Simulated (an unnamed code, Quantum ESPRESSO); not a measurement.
# 1T-ZnCl2, 1 layer in a field-effect set-up, part 2 of 8

Aim: where the induced charge goes and how the bands change when 1T-ZnCl2, 1 layer is doped by a gate.

Quantum ESPRESSO 7.5; plane-wave DFT, LDA, GBRV ultrasoft pseudopotentials; geometry by the unnamed code with PAW datasets.

So far: Set-up; Relaxation with the unnamed code.

### 3. SCF with pw.x: neutral sheet, no gate

The neutral sheet is the reference for densities and bands.

Level of this step: plane-wave DFT, LDA, GBRV ultrasoft pseudopotentials (Quantum ESPRESSO 7.5).

The input, g0.in:

```
&control
  prefix = 'g0'
  outdir = './out'
  pseudo_dir = './pseudo'
  calculation = 'scf'
  tprnfor = .true.
  tefield = .true.
  dipfield = .true.
/
&system
  ibrav = 0
  nat = 3
  ntyp = 2
  ecutwfc = 40
  ecutrho = 200
  occupations = 'smearing'
  smearing = 'fd'
  degauss = 0.004
  edir = 3
  emaxpos = 0.223659
  eopreg = 0.01
  eamp = 0.0
  nbnd = 23
/
&electrons
  conv_thr = 1e-07
  mixing_beta = 0.4
  electron_maxstep = 120
  mixing_mode = 'local-TF'
/
ATOMIC_SPECIES
  Cl  35.4500  cl_lda_v1.4.uspp.F.UPF
  Zn  65.3800  zn_lda_v1.uspp.F.UPF
CELL_PARAMETERS angstrom
  3.59403265302898 0.00000000000000 0.00000000000000
  -1.79701632651449 3.11252357955388 -0.00000000000000
  0.00000000000000 -0.00000000000000 24.61184287760000
ATOMIC_POSITIONS crystal
  Cl  0.666666666667 0.333333333333 0.444323806631
  Zn  0.000000000000 0.000000000000 0.500000176701
  Cl  0.333333333333 0.666666666667 0.555676016669
K_POINTS automatic
  12 12 1 0 0 0
```

Run with:

```
OMP_NUM_THREADS=1 mpirun -n 4 pw.x -nk 4 -in g0.in > g0.out
```

Log:

```text
Program PWSCF v.7.5 starts
[citation notice left out]

     Parallel version (MPI & OpenMP), running on       4 processor cores
     Number of MPI processes:                 4
     Threads/MPI process:                     1

     MPI processes distributed on     1 nodes
[...]
Current dimensions of program PWSCF are:
     Max number of different atomic species (ntypx) = 10
     Max number of k-points (npk) =  40000
     Max angular momentum in pseudopotentials (lmaxx) =  4
     Presently no symmetry can be used with electric field

     K-points division:     npool     =       4
     Subspace diagonalization in iterative solution of the eigenvalue problem:
     a serial algorithm will be used

     G-vector sticks info
     --------------------
     sticks:   dense  smooth     PW     G-vecs:    dense   smooth      PW
     Sum         649     511    163                88745    63625   11969

     Using Slab Decomposition

     bravais-lattice index     =            0
     lattice parameter (alat)  =       6.7917  a.u.
     unit-cell volume          =    1857.9559 (a.u.)^3
     number of atoms/cell      =            3
     number of atomic types    =            2
     number of electrons       =        34.00
     number of Kohn-Sham states=           23
     kinetic-energy cutoff     =      40.0000  Ry
     charge density cutoff     =     200.0000  Ry
     scf convergence threshold =      1.0E-07
     mixing beta               =       0.4000
     number of iterations used =            8  local-TF  mixing
     Exchange-correlation= SLA  PZ   NOGX NOGC
                           (   1   1   0   0   0   0   0)

     celldm(1)=   6.791737  celldm(2)=   0.000000  celldm(3)=   0.000000
     celldm(4)=   0.000000  celldm(5)=   0.000000  celldm(6)=   0.000000

     crystal axes: (cart. coord. in units of alat)
               a(1) = (   1.000000   0.000000   0.000000 )
               a(2) = (  -0.500000   0.866025  -0.000000 )
               a(3) = (   0.000000  -0.000000   6.847974 )

     reciprocal axes: (cart. coord. in units 2 pi/alat)
               b(1) = (  1.000000  0.577350  0.000000 )
               b(2) = ( -0.000000  1.154701  0.000000 )
               b(3) = ( -0.000000  0.000000  0.146029 )

     PseudoPot. # 1 for Cl read from file:
     ./pseudo/cl_lda_v1.4.uspp.F.UPF
     Pseudo is Ultrasoft + core correction, Zval =  7.0
     Generated by new atomic code, or converted to UPF format
     Using radial grid of  909 points,  6 beta functions with:
                l(1) =   0
                l(2) =   0
                l(3) =   1
                l(4) =   1
                l(5) =   2
                l(6) =   2
     Q(r) pseudized with  8 coefficients,  rinner =    1.300   1.300   1.300
                                                       1.300   1.300

     PseudoPot. # 2 for Zn read from file:
     ./pseudo/zn_lda_v1.uspp.F.UPF
     Pseudo is Ultrasoft, Zval = 20.0
     Generated by new atomic code, or converted to UPF format
     Using radial grid of  943 points,  6 beta functions with:
                l(1) =   0
                l(2) =   0
                l(3) =   1
                l(4) =   1
                l(5) =   2
                l(6) =   2
     Q(r) pseudized with  8 coefficients,  rinner =    1.100   1.100   1.100
                                                       1.100   1.100

     atomic species   valence    mass     pseudopotential
     Cl                7.00    35.45000     Cl( 1.00)
     Zn               20.00    65.38000     Zn( 1.00)

     No symmetry found

   Cartesian axes

     site n.     atom                  positions (alat units)
         1        Cl     tau(   1) = (   0.5000000   0.2886751   3.0427180  )
         2        Zn     tau(   2) = (   0.0000000   0.0000000   3.4239883  )
         3        Cl     tau(   3) = (  -0.0000000   0.5773503   3.8052550  )

     number of k points=    74  Fermi-Dirac smearing, width (Ry)=  0.0040
                       cart. coord. in units 2pi/alat
        k(    1) = (   0.0000000   0.0000000   0.0000000), wk =   0.0138889
        k(    2) = (   0.0000000   0.0962250   0.0000000), wk =   0.0277778
        k(    3) = (   0.0000000   0.1924501   0.0000000), wk =   0.0277778
        k(    4) = (   0.0000000   0.2886751   0.0000000), wk =   0.0277778
        k(    5) = (   0.0000000   0.3849002   0.0000000), wk =   0.0277778
        k(    6) = (   0.0000000   0.4811252   0.0000000), wk =   0.0277778
        k(    7) = (   0.0000000  -0.5773503   0.0000000), wk =   0.0138889
        k(    8) = (   0.0833333   0.0481125   0.0000000), wk =   0.0277778
        k(    9) = (   0.0833333   0.1443376   0.0000000), wk =   0.0277778
        k(   10) = (   0.0833333   0.2405626   0.0000000), wk =   0.0277778
[...]
k(   74) = (  -0.5000000  -0.8660254   0.0000000), wk =   0.0138889

     Dense  grid:    88745 G-vectors     FFT dimensions: (  32,  32, 216)

     Smooth grid:    63625 G-vectors     FFT dimensions: (  27,  27, 192)

     Initial potential from superposition of free atoms

     starting charge      33.9999, renormalised to      34.0000

     negative rho (up, down):  3.060E-02 0.000E+00

     Adding external electric field

     Computed dipole along edir(3) :
        Dipole                0.0000 Ry au,          0.0000 Debye
        Dipole field          0.0000 Ry au,

        Potential amp.       -0.0000 Ry
        Total length         46.0445 bohr

     Starting wfcs are   21 randomized atomic wfcs +    2 random wfcs

     Self-consistent Calculation

     iteration #  1     ecut=    40.00 Ry     beta= 0.40
     Davidson diagonalization with overlap
     ethr =  1.00E-02,  avg # of iterations =  5.6

     Threshold (ethr) on eigenvalues was too large:
     Diagonalizing with lowered threshold

     Davidson diagonalization with overlap
     ethr =  3.32E-04,  avg # of iterations =  6.3

     negative rho (up, down):  3.157E-02 0.000E+00

     Adding external electric field

     Computed dipole along edir(3) :
        Dipole                0.0010 Ry au,          0.0026 Debye
        Dipole field          0.0000 Ry au,

        Potential amp.       -0.0006 Ry
        Total length         46.0445 bohr

     total energy              =    -528.06057090 Ry
[...]
negative rho (up, down):  3.545E-02 0.000E+00

[...]
Dipole                0.0789 Ry au,          0.2006 Debye
[...]
total energy              =    -528.04422116 Ry
     estimated scf accuracy    <       0.00025702 Ry

     iteration #  6     ecut=    40.00 Ry     beta= 0.40
[...]
negative rho (up, down):  3.383E-02 0.000E+00

[...]
Dipole                0.0748 Ry au,          0.1900 Debye
[...]
total energy              =    -528.04419260 Ry
     estimated scf accuracy    <       0.00017073 Ry

     iteration #  7     ecut=    40.00 Ry     beta= 0.40
[...]
negative rho (up, down):  3.149E-02 0.000E+00

[...]
Dipole                0.0547 Ry au,          0.1391 Debye
[...]
total energy              =    -528.04411357 Ry
     estimated scf accuracy    <       0.00013925 Ry

     iteration #  8     ecut=    40.00 Ry     beta= 0.40
[...]
c_bands:  1 eigenvalues not converged
     c_bands:  1 eigenvalues not converged
[...]
negative rho (up, down):  3.156E-02 0.000E+00

[...]
Dipole                0.0321 Ry au,          0.0816 Debye
[...]
total energy              =    -528.04410079 Ry
     estimated scf accuracy    <       0.00004545 Ry

     iteration #  9     ecut=    40.00 Ry     beta= 0.40
[...]
negative rho (up, down):  3.162E-02 0.000E+00

[...]
Dipole                0.0276 Ry au,          0.0703 Debye
[...]
total energy              =    -528.04409327 Ry
     estimated scf accuracy    <       0.00002705 Ry

     iteration # 10     ecut=    40.00 Ry     beta= 0.40
[...]
negative rho (up, down):  3.057E-02 0.000E+00

[...]
Dipole                0.0126 Ry au,          0.0320 Debye
[...]
total energy              =    -528.04407217 Ry
     estimated scf accuracy    <       0.00002212 Ry

     iteration # 11     ecut=    40.00 Ry     beta= 0.40
[...]
negative rho (up, down):  2.980E-02 0.000E+00

[...]
Dipole                0.0030 Ry au,          0.0075 Debye
[...]
total energy              =    -528.04406552 Ry
     estimated scf accuracy    <       0.00000768 Ry

     iteration # 12     ecut=    40.00 Ry     beta= 0.40
[...]
negative rho (up, down):  2.977E-02 0.000E+00

[...]
Dipole                0.0010 Ry au,          0.0025 Debye
[...]
total energy              =    -528.04406633 Ry
     estimated scf accuracy    <       0.00000299 Ry

     iteration # 13     ecut=    40.00 Ry     beta= 0.40
[...]
negative rho (up, down):  2.973E-02 0.000E+00

[...]
Dipole                0.0005 Ry au,          0.0014 Debye
[...]
total energy              =    -528.04406591 Ry
     estimated scf accuracy    <       0.00000036 Ry

     iteration # 14     ecut=    40.00 Ry     beta= 0.40
[...]
negative rho (up, down):  2.972E-02 0.000E+00

[...]
Dipole               -0.0000 Ry au,         -0.0001 Debye
[...]
total energy              =    -528.04406584 Ry
     estimated scf accuracy    <       0.00000020 Ry

     iteration # 15     ecut=    40.00 Ry     beta= 0.40
[...]
negative rho (up, down):  2.972E-02 0.000E+00

[...]
Dipole                0.0003 Ry au,          0.0006 Debye
[...]
End of self-consistent calculation

          k = 0.0000 0.0000 0.0000 (  7869 PWs)   bands (ev):

  -128.2197 -82.8671 -82.8671 -82.8666 -19.4199 -18.5975 -10.5111 -10.5111
   -10.4526 -10.1011 -10.1011  -8.4954  -6.1257  -5.8122  -5.8122  -5.4069
    -5.4069  -1.1626   0.8390   2.2242   2.2380   2.6440   3.0880

          k = 0.0000 0.0962 0.0000 (  7888 PWs)   bands (ev):

  -128.2197 -82.8671 -82.8671 -82.8666 -19.3754 -18.5803 -10.5085 -10.4997
   -10.4264 -10.1099 -10.1039  -8.5138  -6.1441  -6.0490  -5.9130  -5.5919
    -5.3979  -0.9263   1.1361   2.2848   2.3309   2.6595   3.1761

          k = 0.0000 0.1925 0.0000 (  7902 PWs)   bands (ev):

  -128.2197 -82.8672 -82.8671 -82.8666 -19.2489 -18.5341 -10.4963 -10.4716
   -10.3555 -10.1385 -10.1070  -8.5865  -6.7434  -6.1532  -6.0509  -5.9833
    -5.4018  -0.4776   1.6576   2.3871   2.6043   2.8290   3.3832

          k = 0.0000 0.2887 0.0000 (  7934 PWs)   bands (ev):

  -128.2197 -82.8673 -82.8671 -82.8666 -19.0616 -18.4747 -10.4663 -10.4428
   -10.2652 -10.1913 -10.0965  -8.7489  -7.4039  -6.5248  -6.4444  -5.8630
    -5.4311  -0.3269   1.7193   2.9645   3.0391   3.3749   3.7918

          k = 0.0000 0.3849 0.0000 (  7946 PWs)   bands (ev):

  -128.2197 -82.8674 -82.8672 -82.8666 -18.8488 -18.4264 -10.4472 -10.4288
   -10.2763 -10.1529 -10.0643  -8.9627  -7.9877  -6.8008  -6.7155  -5.7591
    -5.4696  -0.5747   1.7872   3.3444   3.6626   4.1128   4.3497

          k = 0.0000 0.4811 0.0000 (  7972 PWs)   bands (ev):

  -128.2197 -82.8675 -82.8672 -82.8666 -18.6581 -18.4155 -10.5343 -10.4283
   -10.2631 -10.0575 -10.0257  -9.1075  -8.4429  -6.9075  -6.8806  -5.7004
    -5.4999  -0.8579   1.7817   3.4569   3.9272   4.4068   4.6514

[...]
the Fermi energy is    -2.3298 ev

!    total energy              =    -528.04406582 Ry
     estimated scf accuracy    <       0.00000008 Ry
     smearing contrib. (-TS)   =      -0.00000000 Ry
     internal energy E=F+TS    =    -528.04406582 Ry

     The total energy is F=E-TS. E is the sum of the following terms:
     one-electron contribution =   -2531.73116055 Ry
     hartree contribution      =    1263.78677168 Ry
     xc contribution           =     -60.31568829 Ry
     ewald contribution        =     800.21601134 Ry
     electric field correction =       0.00000000 Ry

     convergence has been achieved in  15 iterations

     negative rho (up, down):  2.972E-02 0.000E+00

     Forces acting on atoms (cartesian axes, Ry/au):

     atom    1 type  1   force =    -0.00000042   -0.00000006    0.02024823
     atom    2 type  2   force =     0.00000078    0.00000021    0.00026507
     atom    3 type  1   force =    -0.00000036   -0.00000015   -0.02051329

     Total force =     0.028825     Total SCF correction =     0.000767

[...]
=------------------------------------------------------------------------------=
   JOB DONE.
=------------------------------------------------------------------------------=
```

Hardware: 4 MPI ranks of Arm Neoverse V2, shared host.

Numbers from this step:

| Property | Result |
| --- | --- |
| free energy | -7184.4055 eV |
| Fermi energy | -2.330 eV |
| dipole along the normal | 1.25e-4 e·Å |
| valence top, on the run's zero | -5.398 eV |
| conduction bottom, on the run's zero | -1.163 eV |
| gap by band count | 4.235 eV |

The run needed 15 iterations to bring the estimated error under 1e-07 Ry.

### 4. Valence density

The density shows how far the electrons spill into the vacuum.

The input, g0.rho.in:

```
&inputpp
  prefix = 'g0'
  outdir = './out'
  filplot = 'g0.rho.dat'
  plot_num = 0
/
```

Run with:

```
OMP_NUM_THREADS=1 mpirun -n 4 pp.x -in g0.rho.in > g0.rho.out
```

Log:

```text
[banner, memory and clock lines left out]
Program POST-PROC v.7.5 starts

          URL

     ./out/g0.save/

     IMPORTANT: XC functional enforced from input :
     Exchange-correlation= PZ
                           (   1   1   0   0   0   0   0)
     Any further DFT definition will be discarded
     Please, verify this is what you really want

     negative rho (up, down):  2.972E-02 0.000E+00

     Adding external electric field

     Computed dipole along edir(3) :
        Dipole                0.0003 Ry au,          0.0006 Debye
        Dipole field          0.0000 Ry au,

        Potential amp.       -0.0002 Ry
        Total length         46.0445 bohr

     Calling punch_plot, plot_num =   0
     Writing data to file  g0.rho.dat
     Message from routine chdens:
     namelist plot not found or invalid, exiting
```

Numbers from this step:

* electrons by integration: 34.00 e

Mean over planes. The valence density, planar mean by z:

```csv
z (Å),"valence density, planar mean (e/Å³)"
8.0,1.2e-4
8.5,6.8e-4
9.0,0.00371
9.5,0.0210
10.0,0.110
10.5,0.362
11.0,0.432
11.5,0.409
12.0,1.27
12.5,1.94
13.0,0.398
13.5,0.447
14.0,0.400
14.5,0.155
15.0,0.0308
15.5,0.00545
16.0,0.00100
16.5,1.8e-4
```

Valence density in the ca plane at fractional y = 0.000, with atoms of Zn within 0.2 Å of it. It is the smooth field of the valence electrons, not physical close to the nuclei.

Ten steps, logarithmic in the rise over the least value, from '0' (0 e/Å³) to '9' (63 e/Å³), each cell a mean:
```
00000000000000000000002686100000000000000000
00000000000000000000001232000000000000000000
00000000000000000000000000000000000000000000
00000000000000000000000000000000000000000000
00000000000000000000100000011000000000000000
00000000000000000000000000000000000000000000
00000000000000000000000111000000000000000000
00000000000000000000001464100000000000000000
00000000000000000000003897200000000000000000
```
Columns run along c (16.0 Å, from fractional 0.15 to 0.80 of the cell), rows up along a (3.6 Å). Atoms in or near the plane, at fractional coordinates: Zn at (0.50, 0.00).

### 5. Potential by pp.x

The neutral sheet's potential is written as the reference.

The input, g0.pot.in:

```
&inputpp
  prefix = 'g0'
  outdir = './out'
  filplot = 'g0.pot.dat'
  plot_num = 11
/
```

Run with:

```
OMP_NUM_THREADS=1 mpirun -n 4 pp.x -in g0.pot.in > g0.pot.out
```

[end of part 2 of 8]

[Logs are printed without paths, hosts, clocks, repeated set-up lines and the standing remarks that a program may print on its own settings, such as how far it seeks lower states.]

[Hosts, paths, dates, database ids (printed as entryN), source tags and the programs' standing remarks are cut or masked in the printed files.]

[Maps of the electrostatic potential energy from the unnamed code leave out the sawtooth potential of an applied field or a dipole correction, so their vacuum need not be flat; planar profiles and work functions include it.]
